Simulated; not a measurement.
# Levels of theory for the phonons of CaH2S2 (built on the sites of a database entry of CaH2O2), part 2 of 2

Aim: how much do the phonons of CaH2S2 (built on the sites of a database entry of CaH2O2) hang on the functional and the potentials, and what does each cost?

DFT PBEsol, scalar-relativistic, plane waves, PAW (the session's first sound run).

So far, highest optical mode at the zone centre (no LO-TO term) (cm⁻¹): step 5 (phonons at this level, cutoff 420 eV, level PBEsol, PAW) 2563; step 7 (LDA, PAW, cell volume -6.8 %) 2527.

The structure was built from a prototype and need not be the compound's stable phase.

## (8) Relaxation at the next level, cutoff 420 eV, level PBE, PAW

PBE is the common GGA; it tends to give cells a little large. The cell is relaxed at this level first, starting from the base cell; the level goes from PBEsol, PAW to PBE, PAW.

This step: DFT PBE, scalar-relativistic, plane waves, PAW.

input.yaml

```yaml
crystal:
  lattice:
    - [4.3236979158, 0.0, 0.0]
    - [-2.1618489579, 3.7444322334, 0.0]
    - [0.0, 0.0, 5.7849609354]
  atoms:
    - { symbol: Ca, position: [0.0, 0.0, 0.0] }
    - { symbol: H, position: [0.3333333333, 0.6666666667, 0.5379720929] }
    - { symbol: H, position: [0.6666666667, 0.3333333333, 0.4620279071] }
    - { symbol: S, position: [0.3333333333, 0.6666666667, 0.7727854333] }
    - { symbol: S, position: [0.6666666667, 0.3333333333, 0.2272145667] }
kpoints:
  mp_grid: { grid: [6, 6, 4] }
hamiltonian:
  xc: pbe
scf:
  occupations: { method: fixed }
output:
  forces: true
  stress: true
  eigenvalues: true
relax:
  adjacent_minimum: "off"
  f_tol: 0.001
  max_steps: 60
  cell: { stress_tol: 0.01 }
```

Launch:

```
$ dft run input.yaml --threads 8 --pin off --max-ram 14336MiB --backend cpu --events-out ev --progress --plain --runs-dir out
```

Elapsed: 5.7 s, on 8 threads of Arm Neoverse V2, shared host; peak memory 0.44 GiB.

Relaxation path:

| step | energy less that of the first step (eV) | largest force component (eV/Å) | pressure (GPa) | volume (Å³) |
| --- | --- | --- | --- | --- |
| 1 | 0.0000 | 0.2391 | 1.55 | 93.66 |
| 2 | -0.0340 | 0.0620 | -0.36 | 102.18 |
| 3 | -0.0352 | 0.0991 | 0.18 | 103.09 |
| 4 | -0.0396 | 0.0197 | 0.04 | 102.72 |
| 5 | -0.0405 | 0.0142 | 0.03 | 103.21 |
| 6 | -0.0402 | 0.1012 | -0.15 | 104.18 |
| 7 | -0.0407 | 0.0020 | 0.01 | 103.66 |
| 8 | -0.0406 | 0.0003 | 0.00 | 104.13 |
| 9* | -0.0442 | 0.0020 | 0.03 | 104.13 |
| 10 | -0.0442 | 0.0024 | 0.01 | 104.48 |
| 11 | -0.0442 | 0.0024 | -0.01 | 104.59 |
| 12 | -0.0442 | 0.0000 | 0.00 | 104.57 |
| 13* | -0.0443 | 0.0001 | 0.00 | 104.57 |

Relaxation steps marked * repeat the geometry before them on a plane-wave basis chosen anew for their cell, so energy and pressure can jump there. Relaxation step 6 was tried and not accepted.

Forces are held to the 12 operations that the run works with; a distortion that breaks them can't arise in this run.

| conventional cell, symmetrised | before | after | change |
| --- | --- | --- | --- |
| a (Å) | 4.324 | 4.406 | +1.9 % |
| b (Å) | 4.324 | 4.406 | +1.9 % |
| c (Å) | 5.785 | 6.220 | +7.5 % |
| volume (Å³/atom) | 18.73 | 20.91 | +11.7 % |

The atoms that moved most (Å, as changes of fractional coordinates times the final cell):

| atom | dx | dy | dz | length |
| --- | --- | --- | --- | --- |
| H3 | 0.000 | 0.000 | -0.201 | 0.201 |
| H2 | 0.000 | 0.000 | 0.201 | 0.201 |
| S5 | 0.000 | 0.000 | -0.093 | 0.093 |
| S4 | 0.000 | 0.000 | 0.093 | 0.093 |

The relaxed structure:

```xyz
5
Lattice="4.4058 0.0000 0.0000 -2.2029 3.8156 0.0000 0.0000 0.0000 6.2205" Properties=species:S:1:pos:R:3 pbc="T T T"
Ca    0.0000    0.0000    0.0000
H     0.0000    2.5437    3.5478
H     2.2029    1.2719    2.6726
S     0.0000    2.5437    4.8999
S     2.2029    1.2719    1.3206
```

The volume is 20.91 Å³/atom, +11.7 % against the base level.

## (9) Phonons at this level, cutoff 420 eV, level PBE, PAW

input.yaml

```yaml
crystal:
  lattice:
    - [4.4058412821, 0.0, 0.0]
    - [-2.2029206411, 3.8155704753, 0.0]
    - [0.0, 0.0, 6.2204534348]
  atoms:
    - { symbol: Ca, position: [0.0, 0.0, 0.0] }
    - { symbol: H, position: [0.3333333333, 0.6666666667, 0.5703508064] }
    - { symbol: H, position: [0.6666666667, 0.3333333333, 0.4296491936] }
    - { symbol: S, position: [0.3333333333, 0.6666666667, 0.787700877] }
    - { symbol: S, position: [0.6666666667, 0.3333333333, 0.212299123] }
kpoints:
  mp_grid: { grid: [6, 6, 4] }
hamiltonian:
  xc: pbe
scf:
  occupations: { method: fixed }
output:
  eigenvalues: true
phonons:
  method: dfpt
  dielectric: true
  rigid_motions: translations
  raman: true
```

Elapsed: 92 s, on 8 threads; peak memory 1.8 GiB.

Without the LO-TO term. Patterns of degenerate modes are one choice out of their space. The modes at Γ (shares of kinetic energy by element, %):

| mode | frequency (cm⁻¹) | symmetry | Ca % | H % | S % |
| --- | --- | --- | --- | --- | --- |
| 1 | 0.0 | acoustic | 38 | 2 | 60 |
| 2 | 0.0 | acoustic | 38 | 2 | 60 |
| 3 | 0.0 | acoustic | 38 | 2 | 60 |
| 4 | 144.1 | Eg | 0 | 1 | 99 |
| 5 | 144.1 | Eg | 0 | 1 | 99 |
| 6 | 192.7 | A1g | 0 | 3 | 97 |
| 7 | 200.4 | Eu | 55 | 19 | 26 |
| 8 | 200.4 | Eu | 55 | 19 | 26 |
| 9 | 222.5 | A2u | 62 | 1 | 37 |
| 10 | 287.0 | Eu | 7 | 79 | 14 |
| 11 | 287.0 | Eu | 7 | 79 | 14 |
| 12 | 445.9 | Eg | 0 | 99 | 1 |
| 13 | 445.9 | Eg | 0 | 99 | 1 |
| 14 | 2604.6 | A1g | 0 | 97 | 3 |
| 15 | 2609.2 | A2u | 0 | 97 | 3 |

The highest optical mode at the zone centre (no LO-TO term) is 2609.2 cm⁻¹, +46.4 cm⁻¹ against the base run, at a volume +11.7 % from the base. Acoustic zeros apart, the lowest mode solved is real, 144 cm⁻¹.

## (10) Relaxation at the next level, cutoff 500 eV, level r2SCAN, PAW

The meta-GGA r2SCAN uses the kinetic energy density and often gives cells nearer experiment than a GGA. The cell is relaxed at this level first, starting from the base cell; the level goes from PBEsol, PAW to r2SCAN, PAW, with a cutoff of 500 eV.

This step: DFT r2SCAN, scalar-relativistic, plane waves, PAW.

input.yaml

```yaml
crystal:
  lattice:
    - [4.3236979158, 0.0, 0.0]
    - [-2.1618489579, 3.7444322334, 0.0]
    - [0.0, 0.0, 5.7849609354]
  atoms:
    - { symbol: Ca, position: [0.0, 0.0, 0.0] }
    - { symbol: H, position: [0.3333333333, 0.6666666667, 0.5379720929] }
    - { symbol: H, position: [0.6666666667, 0.3333333333, 0.4620279071] }
    - { symbol: S, position: [0.3333333333, 0.6666666667, 0.7727854333] }
    - { symbol: S, position: [0.6666666667, 0.3333333333, 0.2272145667] }
kpoints:
  mp_grid: { grid: [6, 6, 4] }
hamiltonian:
  xc: r2scan
scf:
  occupations: { method: fixed }
output:
  forces: true
  stress: true
  eigenvalues: true
relax:
  adjacent_minimum: "off"
  f_tol: 0.001
  max_steps: 60
  cell: { stress_tol: 0.01 }
```

Run time: 7.3 s. Hardware: 8 threads; peak memory 0.62 GiB; 50 s of CPU time.

Step by step:

| step | energy less that of the first step (eV) | largest force component (eV/Å) | pressure (GPa) | volume (Å³) |
| --- | --- | --- | --- | --- |
| 1 | 0.0000 | 0.5457 | 0.68 | 93.66 |
| 2 | 0.0005 | 0.1730 | -1.13 | 98.14 |
| 3 | -0.0205 | 0.0340 | -0.21 | 99.37 |
| 4 | -0.0222 | 0.0171 | -0.08 | 98.40 |
| 5 | -0.0225 | 0.0039 | 0.01 | 98.25 |
| 6 | -0.0225 | 0.0029 | 0.01 | 98.36 |
| 7 | -0.0225 | 0.0005 | 0.00 | 98.44 |
| 8* | -0.0233 | 0.0002 | 0.01 | 98.44 |

Relaxation steps marked * repeat the geometry before them on a plane-wave basis chosen anew for their cell, so energy and pressure can jump there.

Forces are held to the 12 operations that the run works with; a distortion that breaks them can't arise in this run.

| conventional cell, symmetrised | before | after | change |
| --- | --- | --- | --- |
| a (Å) | 4.324 | 4.367 | +1.0 % |
| b (Å) | 4.324 | 4.367 | +1.0 % |
| c (Å) | 5.785 | 5.961 | +3.1 % |
| volume (Å³/atom) | 18.73 | 19.69 | +5.1 % |

The atoms that moved most (Å, as changes of fractional coordinates times the final cell):

| atom | dx | dy | dz | length |
| --- | --- | --- | --- | --- |
| H2 | 0.000 | 0.000 | 0.076 | 0.076 |
| H3 | 0.000 | 0.000 | -0.076 | 0.076 |
| S4 | 0.000 | 0.000 | 0.018 | 0.018 |
| S5 | 0.000 | 0.000 | -0.018 | 0.018 |

Final coordinates:

```cif
data_structure
_symmetry_space_group_name_H-M 'P 1'
_symmetry_Int_Tables_number 1
_cell_length_a 4.3666
_cell_length_b 4.3666
_cell_length_c 5.9615
_cell_angle_alpha 90.000
_cell_angle_beta 90.000
_cell_angle_gamma 120.000
_cell_volume 98.44
loop_
_atom_site_label
_atom_site_type_symbol
_atom_site_fract_x
_atom_site_fract_y
_atom_site_fract_z
_atom_site_occupancy
Ca1 Ca 0.00000 0.00000 0.00000 1
H2 H 0.33333 0.66667 0.55070 1
H3 H 0.66667 0.33333 0.44930 1
S4 S 0.33333 0.66667 0.77581 1
S5 S 0.66667 0.33333 0.22419 1
```

The volume is 19.69 Å³/atom, +5.1 % against the base level.

## (11) Phonons at this level, cutoff 500 eV, level r2SCAN, PAW

input.yaml

```yaml
crystal:
  lattice:
    - [4.3665718072, 0.0, 0.0]
    - [-2.1832859036, 3.7815621125, 0.0]
    - [0.0, 0.0, 5.96145045]
  atoms:
    - { symbol: Ca, position: [0.0, 0.0, 0.0] }
    - { symbol: H, position: [0.3333333333, 0.6666666667, 0.5507028975] }
    - { symbol: H, position: [0.6666666667, 0.3333333333, 0.4492971025] }
    - { symbol: S, position: [0.3333333333, 0.6666666667, 0.7758085137] }
    - { symbol: S, position: [0.6666666667, 0.3333333333, 0.2241914863] }
kpoints:
  mp_grid: { grid: [6, 6, 4] }
hamiltonian:
  xc: r2scan
scf:
  occupations: { method: fixed }
output:
  eigenvalues: true
phonons:
  method: dfpt
  dielectric: true
  rigid_motions: translations
```

It took 50 s on 8 threads; peak memory 2.7 GiB.

The highest optical mode at the zone centre (no LO-TO term) is 2678.9 cm⁻¹, +116.1 cm⁻¹ against the base run, at a volume +5.1 % from the base. Acoustic zeros apart, the lowest mode solved is real, 155 cm⁻¹.

## (12) Relaxation at the next level, cutoff 979.61 eV, level PBEsol, PseudoDojo NC

Norm-conserving potentials of the PseudoDojo family are used (some regenerated from its inputs), which need a higher cutoff. With all else kept, this tests the treatment of the core. The cell is relaxed at this level first, starting from the base cell; the level goes from PBEsol, PAW to PBEsol, PseudoDojo NC, with a cutoff of 980 eV.

This step: DFT PBEsol, scalar-relativistic, plane waves, PseudoDojo norm-conserving pseudopotentials.

input.yaml

```yaml
crystal:
  lattice:
    - [4.3236979158, 0.0, 0.0]
    - [-2.1618489579, 3.7444322334, 0.0]
    - [0.0, 0.0, 5.7849609354]
  atoms:
    - { symbol: Ca, position: [0.0, 0.0, 0.0] }
    - { symbol: H, position: [0.3333333333, 0.6666666667, 0.5379720929] }
    - { symbol: H, position: [0.6666666667, 0.3333333333, 0.4620279071] }
    - { symbol: S, position: [0.3333333333, 0.6666666667, 0.7727854333] }
    - { symbol: S, position: [0.6666666667, 0.3333333333, 0.2272145667] }
kpoints:
  mp_grid: { grid: [6, 6, 4] }
hamiltonian:
  xc: pbesol
  pseudopotentials: { kind: nc, accuracy: standard }
scf:
  occupations: { method: fixed }
output:
  forces: true
  stress: true
  eigenvalues: true
  write_density: true
  write_potential: true
  elf: true
  volumetric_format: npy
relax:
  adjacent_minimum: "off"
  f_tol: 0.001
  max_steps: 60
  cell: { stress_tol: 0.01 }
```

It took 6.7 s on 8 threads; peak memory 0.7 GiB.

Little changed from the start: no atom moved by 0.005 Å and no cell edge by 0.1 %.

The volume is 18.71 Å³/atom, -0.1 % against the base level.

## (13) Phonons at this level, cutoff 979.61 eV, level PBEsol, PseudoDojo NC

input.yaml, the sections that differ from step 12:

```yaml
crystal:
  lattice:
    - [4.3229411528, 0.0, 0.0]
    - [-2.1614705764, 3.7437768574, 0.0]
    - [0.0, 0.0, 5.7817138957]
  atoms:
    - { symbol: Ca, position: [0.0, 0.0, 0.0] }
    - { symbol: H, position: [0.3333333333, 0.6666666667, 0.538127925] }
    - { symbol: H, position: [0.6666666667, 0.3333333333, 0.461872075] }
    - { symbol: S, position: [0.3333333333, 0.6666666667, 0.7727689993] }
    - { symbol: S, position: [0.6666666667, 0.3333333333, 0.2272310007] }
output:
  eigenvalues: true
phonons:
  method: dfpt
  dielectric: true
  rigid_motions: translations
  raman: true
# kpoints, hamiltonian, scf: as in step 12
# relax: removed
```

Run time: 2.9 min. Hardware: 8 threads; peak memory 3.5 GiB.

Without the LO-TO term. Patterns of degenerate modes are one choice out of their space. Modes at Γ, with each element's share of the kinetic energy:

| mode | frequency (cm⁻¹) | symmetry | Ca % | H % | S % |
| --- | --- | --- | --- | --- | --- |
| 1 | 0.0 | acoustic | 38 | 2 | 60 |
| 2 | 0.0 | acoustic | 38 | 2 | 60 |
| 3 | 0.0 | acoustic | 38 | 2 | 60 |
| 4 | 153.7 | Eg | 0 | 1 | 99 |
| 5 | 153.7 | Eg | 0 | 1 | 99 |
| 6 | 202.7 | A1g | 0 | 3 | 97 |
| 7 | 206.0 | Eu | 34 | 56 | 11 |
| 8 | 206.0 | Eu | 34 | 56 | 11 |
| 9 | 226.5 | A2u | 62 | 1 | 37 |
| 10 | 250.5 | Eu | 29 | 43 | 29 |
| 11 | 250.5 | Eu | 29 | 43 | 29 |
| 12 | 465.5 | Eg | 0 | 99 | 1 |
| 13 | 465.5 | Eg | 0 | 99 | 1 |
| 14 | 2559.1 | A1g | 0 | 97 | 3 |
| 15 | 2564.9 | A2u | 0 | 97 | 3 |

The highest optical mode at the zone centre (no LO-TO term) is 2564.9 cm⁻¹, +2.2 cm⁻¹ against the base run, at a volume -0.1 % from the base. Acoustic zeros apart, the lowest mode solved is real, 154 cm⁻¹.

## (14) Comparing the runs

Times are for 8 threads of Arm Neoverse V2, shared host. The series side by side:

| no. | level | highest optical mode at the zone centre (no LO-TO term) (cm⁻¹) | volume per atom (Å³) | lowest optical zone-centre mode (cm⁻¹) | time | memory (GiB) |
| --- | --- | --- | --- | --- | --- | --- |
| 1 | PBEsol, PAW | 2563 | 18.73 | 153.5 | 86 s | 1.7 |
| 2 | LDA, PAW | 2527 | 17.46 | 164.0 | 78 s | 1.6 |
| 3 | PBE, PAW | 2609 | 20.91 | 144.1 | 92 s | 1.8 |
| 4 | r2SCAN, PAW | 2679 | 19.69 | 154.9 | 50 s | 2.7 |
| 5 | PBEsol, PseudoDojo NC | 2565 | 18.71 | 153.7 | 2.9 min | 3.5 |

## (15) The ladder

All rungs together, with their cost.

Cost is the CPU time of the rung's last relaxation and its phonon run, which differ in method or in what they compute, so the costs are not like for like. Ladder, by row:

| level | volume (Å³/atom) | gap on mesh (eV) | highest optical mode at Γ (cm⁻¹) | lowest solved mode, acoustic zeros apart (cm⁻¹) | highest frequency (cm⁻¹) | zero-point energy (eV/cell) | mean ε∞ | core-minutes |
| --- | --- | --- | --- | --- | --- | --- | --- | --- |
| PBEsol, PAW | 18.73 | 3.222 | 2563 | 153.5 | – | – | 3.692 | 11 |
| LDA, PAW | 17.46 | 2.87 | 2527 | 164 | – | – | 3.995 | 10.3 |
| PBE, PAW | 20.91 | 3.644 | 2609 | 144.1 | – | – | 3.268 | 12.1 |
| r2SCAN, PAW | 19.69 | 3.901 | 2679 | 154.9 | – | – | 3.258 | 7.1 |
| PBEsol, PseudoDojo NC | 18.71 | 3.223 | 2565 | 153.7 | – | – | 3.692 | 22.7 |

## (16) Outcome

- highest optical mode at the zone centre (no LO-TO term), PBEsol, PAW: 2563 cm⁻¹
- highest optical mode at the zone centre (no LO-TO term), LDA, PAW: 2527 cm⁻¹
- highest optical mode at the zone centre (no LO-TO term), PBE, PAW: 2609 cm⁻¹
- highest optical mode at the zone centre (no LO-TO term), r2SCAN, PAW: 2679 cm⁻¹
- highest optical mode at the zone centre (no LO-TO term), PBEsol, PseudoDojo NC: 2565 cm⁻¹

What this shows: Across the rungs the highest optical mode at the zone centre (no LO-TO term) spans 2527 cm⁻¹ (LDA, PAW) to 2679 cm⁻¹ (r2SCAN, PAW), a spread of 5.9 % of the base value, while the cell spans 17.46 (LDA, PAW) to 20.91 Å³/atom (PBE, PAW). The phonon runs cost from 6.3 min (r2SCAN, PAW) to 22 min (PBEsol, PseudoDojo NC) of CPU time. The rungs differ in method, mesh or in what they compute (field response, Raman tensors), so these times are not like for like. The lowest optical mode at Γ spans 144 cm⁻¹ (PBE, PAW) to 164 cm⁻¹ (LDA, PAW). The starting cell was built on a prototype and not taken from a measurement, so the phase need not exist. These are harmonic frequencies at zero temperature: anharmonic shifts, linewidths and thermal expansion are left out.

[Logs are printed without paths, hosts, clocks, repeated set-up lines and the standing remarks that a program may print on its own settings, such as how far it seeks lower states.]

[Hosts, paths, dates, database ids (printed as entryN), source tags and the programs' standing remarks are cut or masked in the printed files.]
